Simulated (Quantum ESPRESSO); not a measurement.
# Near-edge structure at the Nd L₃ edge of Nd2SeO2 (P-3m1), part 3 of 4

Aim: the near-edge shape at the Nd L₃ edge of Nd2SeO2 (P-3m1), and what the core hole does to it.

Quantum ESPRESSO 7.5; X-ray absorption near-edge structure, plane-wave PAW LDA, one-electron final states by a Lanczos continued fraction.

So far. Step 2 (The field without a hole): The mesh shows a gap of 2.13 eV, so the hole is first treated in a charged cell, without the excited electron. Step 3 (Spectrum without a core hole, Nd atom 1): Main maxima below 30 eV (height): 4.0 eV (1.77). At an L edge the dipole rule selects empty d (and weakly s) states on the absorber, and the strong line at the onset measures the empty part of its d band.

## (7) Spectrum with FCH, Nd atom 1

The Lanczos recursion gives the spectrum without computing empty bands; each polarisation needs a run of its own on the full k mesh. xe0 is set between filled and empty states, and states below it are cut. The file of filecore holds the core orbital, taken from the hole-free data set.

xspectra.in

```
&input_xspectra
   calculation='xanes_dipole', edge='L3'
   prefix='x', outdir='tmp', xiabs=1, xe0=10.2907
   xonly_plot=.false., x_save_file='xanes.sav'
   xniter=3000, xcheck_conv=20, xerror=0.005
   xcoordcrys=.false., xepsilon(1)=1, xepsilon(2)=0, xepsilon(3)=0
/
&plot
   xnepoint=501, xemin=-10, xemax=70, terminator=.true., cut_occ_states=.true.
   xgamma=0.4
/
&pseudos
   filecore='../Nd.wfc'
/
&cut_occ
   cut_desmooth=0.1, cut_stepl=0.05, cut_stepu=0.05, cut_ierror=1e-5
/
3 3 3 0 0 0
```

xspectra_1.in, as its differences from xspectra.in of step 7:

```diff
@@ -5,3 +5,3 @@
    xniter=3000, xcheck_conv=20, xerror=0.005
-   xcoordcrys=.false., xepsilon(1)=1, xepsilon(2)=0, xepsilon(3)=0
+   xcoordcrys=.false., xepsilon(1)=0, xepsilon(2)=0, xepsilon(3)=1
 /
```

Command:

```console
> OMP_NUM_THREADS=1 mpirun --oversubscribe --bind-to none -np 4 xspectra.x -nk 4 -in xspectra.in > xspectra.out
```

The program printed:

```text
     [... banner and references ...]
Reading input_file

     calculation: xanes_dipole

     xepsilon  [cartesian coordinates]:   1.000000   0.000000   0.000000

     xonly_plot: FALSE
        => complete calculation: Lanczos + spectrum plot

     filecore (core-wavefunction file): ../Nd.wfc

     main plot parameters:
        cut_occ_states: TRUE
        gamma_mode:  constant
        -> using xgamma [eV]:  0.40
        xemin [eV]: -10.00
        xemax [eV]:  70.00
        xnepoint:  501
        xe0 [eV]:  10.290700 (energy zero read in input file)

     WARNING: variable ef_r is obsolete

                      Reading SCF save directory: x.save

     tmp/x.save/

     Exchange-correlation= PZ
                           (   1   1   0   0   0   0   0)

     G-vector sticks info

                           Getting the Fermi energy

     From SCF save directory:
        ehomo [eV]:    9.4619 (highest occupied level)
        elumo [eV]:   11.1195 (lowest occupied level)
        ef    [eV]:    9.4619

     -> ef (in eV) will be written in x_save_file

                           Energy zero of the spectrum

     -> ef will NOT be used as energy zero of the spectrum
       (because xe0 read in input file)

     G-vector sticks info

     bravais-lattice index     =            0
     lattice parameter (alat)  =      13.0106  a.u.
     unit-cell volume          =    1935.0365 (a.u.)^3
     number of atoms/cell      =           15
     number of atomic types    =            4
     number of electrons       =       120.00
     number of Kohn-Sham states=           64
     kinetic-energy cutoff     =      47.0000  Ry
     charge density cutoff     =     360.0000  Ry
     Exchange-correlation= PZ
                           (   1   1   0   0   0   0   0)

     celldm(1)=  13.010579  celldm(2)=   0.000000  celldm(3)=   0.000000
     celldm(4)=   0.000000  celldm(5)=   0.000000  celldm(6)=   0.000000

     crystal axes: (cart. coord. in units of alat)
               a(1) = (   0.000000   1.000000   0.000000 )
               a(2) = (  -0.866025   0.500000   0.000000 )
               a(3) = (   0.000000   0.000000   1.014539 )

     reciprocal axes: (cart. coord. in units 2 pi/alat)
               b(1) = (  0.577350  1.000000 -0.000000 )
               b(2) = ( -1.154701  0.000000  0.000000 )
               b(3) = (  0.000000 -0.000000  0.985670 )

     PseudoPot. #1 for Nd:     Pseudo is Projector augmented-wave + core cor, Zval = 12.0

     PseudoPot. #2 for Nd:     Pseudo is Projector augmented-wave + core cor, Zval = 11.0

     PseudoPot. #3 for Se:     Pseudo is Projector augmented-wave + core cor, Zval =  6.0

     ../pp/O.lda-n-kjpaw.UPF
     Pseudo is Projector augmented-wave + core cor, Zval =  6.0
     Shape of augmentation charge: PSQ
     Using radial grid of 1095 points,  4 beta functions with:
                l(1) =   0
                l(2) =   0
                l(3) =   1
                l(4) =   1
     Q(r) pseudized with 0 coefficients

     atomic species   valence    mass     pseudopotential
     Nd0              12.00     1.00000     Nd( 1.00)
     Nd               11.00     1.00000     Nd( 1.00)
     Se                6.00     1.00000     Se( 1.00)
     O                 6.00     1.00000     O ( 1.00)

      6 Sym. Ops. (no inversion) found

   Cartesian axes

     site n.     atom                  positions (alat units)
         1        Nd0    tau(   1) = (  -0.5773503   0.6666667   0.7203225  )
         2        Nd     tau(   2) = (   0.0000000   0.6666667   0.7203225  )
         3        Nd     tau(   3) = (  -0.2886751   0.1666667   0.7203225  )
         4        Nd     tau(   4) = (   0.0000000   0.3333333   0.2942162  )
         5        Nd     tau(   5) = (  -0.2886751   0.8333333   0.2942162  )
         6        Nd     tau(   6) = (  -0.5773503   0.3333333   0.2942162  )
         7        Se     tau(   7) = (   0.0000000   0.0000000   0.0000000  )
         8        Se     tau(   8) = (  -0.2886751   0.5000000   0.0000000  )
[...]
k(    5) = (  -0.3849002   0.0000000   0.3285565), wk =   0.0740741
[...]
k(   25) = (  -0.3849002   0.6666667   0.0000000), wk =   0.0740741
        k(   26) = (  -0.3849002   0.6666667   0.3285565), wk =   0.0740741
        k(   27) = (  -0.3849002   0.6666667   0.6571130), wk =   0.0740741

     Dense  grid:   222949 G-vectors     FFT dimensions: (  81,  81,  80)

     Smooth grid:    84357 G-vectors     FFT dimensions: (  60,  60,  60)

     The potential is recalculated from file :
     tmp/x.save/charge-density

     Starting wfcs are  114 atomic wfcs
     Checking if some PAW data can be deallocated...

               Reading core wavefunction file for the absorbing atom

     ../Nd.wfc successfully read

                              Attributing the PAW radii
                     for the absorbing atom [units: Bohr radius]

        PAW proj 1: r_paw(l= 0)= 2.55  (1.5*r_cut)
        PAW proj 2: r_paw(l= 0)= 2.55  (1.5*r_cut)
        PAW proj 3: r_paw(l= 1)= 2.85  (1.5*r_cut)
        PAW proj 4: r_paw(l= 1)= 2.85  (1.5*r_cut)
        PAW proj 5: r_paw(l= 2)= 2.70  (1.5*r_cut)
        PAW proj 6: r_paw(l= 2)= 2.70  (1.5*r_cut)

        NB: The calculation will not necessary use all these r_paw values.
            - For a edge in the electric-dipole approximation,
              only the r_paw(l=1) values are used.
            - For a K edge in the electric-quadrupole approximation,
              only the r_paw(l=2) values are used.

            - For a L2 or L3 edge in the electric-quadrupole approximation,

              all projectors (s, p and d) are used.

                          Starting XANES calculation
                     in the electric dipole approximation
     Method of calculation based on the Lanczos recursion algorithm
        - STEP 1: Construction of a kpoint-dependent Lanczos basis,
          in which the Hamiltonian is tridiagonal (each 'iter'
          corresponds to the calculation of one more Lanczos vector)
        - STEP 2: Calculation of the cross-section as a continued fraction
          averaged over the k-points.

     ... Begin STEP 1 ...

        Radial transition matrix element(s) used in the calculation of the
        initial vector of the Lanczos basis (|tilde{phi}_abs> normalized)
l =  2    Radial matrix element proj. ( 1)=    0.00881510
l =  2    Radial matrix element proj. ( 2)=    0.01250230
l =  0    Radial matrix element proj. ( 1)=    0.00255922
l =  0    Radial matrix element proj. ( 2)=    0.00286470
NB: the     7 k-point are not all listed below because npool=  4

               Lanczos Number                 1  of            4

        |-------------------------------------------------------------
        ! k-point #     1:  ( 0.0000,  0.0000,  0.0000),  0.0741,   1
        |-------------------------------------------------------------
        |   Norm of the initial Lanczos vector: 0.68444105E-02
        |   Estimated error at iter     20:   1.00587397
        |   Estimated error at iter     40:   0.22038170
        |   Estimated error at iter     60:   0.23775026
        |   Estimated error at iter     80:   0.19467376
        |   Estimated error at iter    100:   0.20601931
[...]
!   => CONVERGED at iter    480 with error=  0.00382175
        |-------------------------------------------------------------
        ! k-point #     2:  ( 0.0000,  0.0000,  0.3286),  0.0741,   1
        |-------------------------------------------------------------
        |   Norm of the initial Lanczos vector: 0.68444120E-02
[...]
|   Estimated error at iter    520:   0.01067102
        |   Estimated error at iter    540:   0.00986682
        |   Estimated error at iter    560:   0.00507675
        !   => CONVERGED at iter    580 with error=  0.00400984
        |-------------------------------------------------------------
     [... 25 further k-points ...]
        ! k-point #     7:  (-0.7698,  0.0000,  0.0000),  0.0741,   1
        |-------------------------------------------------------------
        |   Norm of the initial Lanczos vector: 0.68444261E-02

     Results of STEP 1 successfully written in x_save_file
     x_save_file name:
     ->  xanes.sav
     x_save_file version:  2

     ... End STEP 1 ...

     ... Begin STEP 2 ...

     The spectrum is calculated using the following parameters:
        xe0 [eV]:   10.2907
        the occupied states are elimintate from the spectrum
        xemin [eV]: -10.00
        xemax [eV]:  70.00
        xnepoint:  501
        constant broadening parameter [eV]:    0.400
        Core level energy [eV]:  -6208.
         (from electron binding energy of neutral atoms in X-ray data booklet)

     Cross-section successfully written in xanes.dat

     ... End STEP 2 ...

                                END JOB XSpectra
```

It took 3.9 min on 4 MPI ranks of AMD EPYC 9R45, shared host; peak memory 0.3 GiB.

The Nd L₃ spectrum, Nd atom 1, full core hole (charged cell) (energy from the lowest empty level; intensity scaled to a mean of 1 over the first 20 eV; folded afterwards to Lorentzian half width 1.82 eV; the points at xe0, where the cut of filled states can leave a spike, are interpolated; polarised curves are means over the symmetry-equivalent atoms):

```
E (eV)  isotropic  ε ⊥ c  ε ∥ c
  -2.0       0.61   0.62   0.58
  -1.4       0.80   0.82   0.76
  -0.8       1.06   1.09   1.02
  -0.2       1.41   1.43   1.35
   0.4       1.77   1.78   1.74
   1.0       2.06   2.05   2.09
   1.6       2.23   2.19   2.30
   2.2       2.24   2.21   2.30
   2.8       2.09   2.09   2.11
   3.4       1.86   1.87   1.83
   4.0       1.60   1.62   1.56
   4.6       1.38   1.39   1.36
   5.2       1.19   1.19   1.19
   5.8       1.04   1.02   1.06
   6.4       0.92   0.90   0.96
   7.0       0.83   0.81   0.88
   7.6       0.78   0.76   0.82
   8.2       0.76   0.74   0.78
   8.8       0.74   0.74   0.74
   9.4       0.72   0.73   0.71
  10.0       0.70   0.71   0.67
  10.6       0.67   0.68   0.64
  11.2       0.64   0.65   0.62
  11.8       0.63   0.63   0.61
  12.4       0.62   0.63   0.61
  13.0       0.62   0.63   0.61
  13.6       0.63   0.63   0.62
  14.2       0.63   0.63   0.63
  14.8       0.64   0.63   0.65
  15.4       0.64   0.64   0.66
  16.0       0.64   0.63   0.67
  16.6       0.64   0.63   0.66
  17.2       0.63   0.62   0.65
  17.8       0.62   0.61   0.64
  18.4       0.61   0.60   0.63
  19.0       0.60   0.59   0.61
  19.6       0.58   0.57   0.60
  20.2       0.57   0.57   0.59
  20.8       0.58   0.57   0.59
  21.4       0.59   0.58   0.60
  22.0       0.60   0.60   0.60
  22.6       0.62   0.62   0.60
  23.2       0.63   0.64   0.61
  23.8       0.65   0.66   0.62
  24.4       0.66   0.68   0.63
  25.0       0.68   0.70   0.64
  25.6       0.68   0.70   0.65
  26.2       0.68   0.70   0.64
  26.8       0.67   0.69   0.64
  27.4       0.67   0.69   0.64
  28.0       0.67   0.69   0.64
  28.6       0.68   0.69   0.67
  29.2       0.69   0.69   0.69
  29.8       0.71   0.70   0.72
  30.4       0.72   0.71   0.75
  31.0       0.74   0.73   0.76
  31.6       0.75   0.74   0.76
```

Main maxima below 30 eV (height): 2.0 eV (2.26). 

## (8) Reference energy of the cell

The cell and mesh change for the next run, so it gets a reference energy of its own.

scf.in

```
&control
   calculation='scf', prefix='x', pseudo_dir='../pp', outdir='tmp', tprnfor=.true.
/
&system
   ibrav=0, nat=5, ntyp=3, nbnd=24
   ecutwfc=47, ecutrho=360
   occupations='fixed'
/
&electrons
   conv_thr=5.0e-08, electron_maxstep=120
   mixing_beta=0.5
/
ATOMIC_SPECIES
Nd 1.0 Nd.lda-spdn-kjpaw.UPF
Se 1.0 Se.lda-n-kjpaw.UPF
O 1.0 O.lda-n-kjpaw.UPF
CELL_PARAMETERS angstrom
  1.98750000 -3.44245098 0.00000000
  -1.98750000 -3.44245098 0.00000000
  0.00000000 0.00000000 -6.98500000
ATOMIC_POSITIONS crystal
Nd   0.33333333 0.33333333 0.29000000
Nd   0.66666667 0.66666667 0.71000000
Se   0.00000000 0.00000000 0.00000000
O    0.33333333 0.33333333 0.62000000
O    0.66666667 0.66666667 0.38000000
K_POINTS automatic
5 5 3 0 0 0
```

Command:

```console
> OMP_NUM_THREADS=1 mpirun --oversubscribe --bind-to none -np 4 pw.x -nk 4 -in scf.in > scf.out
```

The program printed:

```text
     [... banner and references ...]
[banner, memory and clock lines left out]
using ibrav=0 with symmetry is DISCOURAGED, use correct ibrav instead

     G-vector sticks info

     bravais-lattice index     =            0
     lattice parameter (alat)  =       7.5117  a.u.
     unit-cell volume          =     645.0122 (a.u.)^3
     number of atoms/cell      =            5
     number of atomic types    =            3
     number of electrons       =        40.00
[...]
Forces acting on atoms (cartesian axes, Ry/au):

     atom    1 type  1   force =     0.00000000   -0.00000000   -0.00797494
     atom    2 type  1   force =     0.00000000    0.00000000    0.00797494
     atom    3 type  2   force =     0.00000000   -0.00000000    0.00000000
     atom    4 type  3   force =     0.00000000    0.00000000   -0.01185609
     atom    5 type  3   force =    -0.00000000   -0.00000000    0.01185609

     Total force =     0.020207     Total SCF correction =     0.000280

     XML data file, charge density, pseudopotentials, collected wavefunctions
[key lines of the parts left out:]
!    total energy              =   -1236.18755658 Ry
convergence has been achieved in  12 iterations
```

It took 6.8 s on 4 MPI ranks; peak memory 0.16 GiB; 26 s of CPU time.

[end of part 3 of 4]

[Banner, clock and machine lines of the logs are left out without a mark of their own.]

[Logs are printed without paths, hosts, clocks, repeated set-up lines and the standing remarks that a program may print on its own settings, such as how far it seeks lower states.]

[Hosts, paths, dates, database ids (printed as entryN), source tags and the programs' standing remarks are cut or masked in the printed files.]

[Lists of maxima count a maximum above −3 eV only where it reaches 4 % of the highest in the window and stands out from its surroundings by 2 % of it (1.5 % where it reaches 55 %); shoulders and weaker maxima are passed over, and of the rest the first, up to two pre-edge ones and the few strongest are named.]
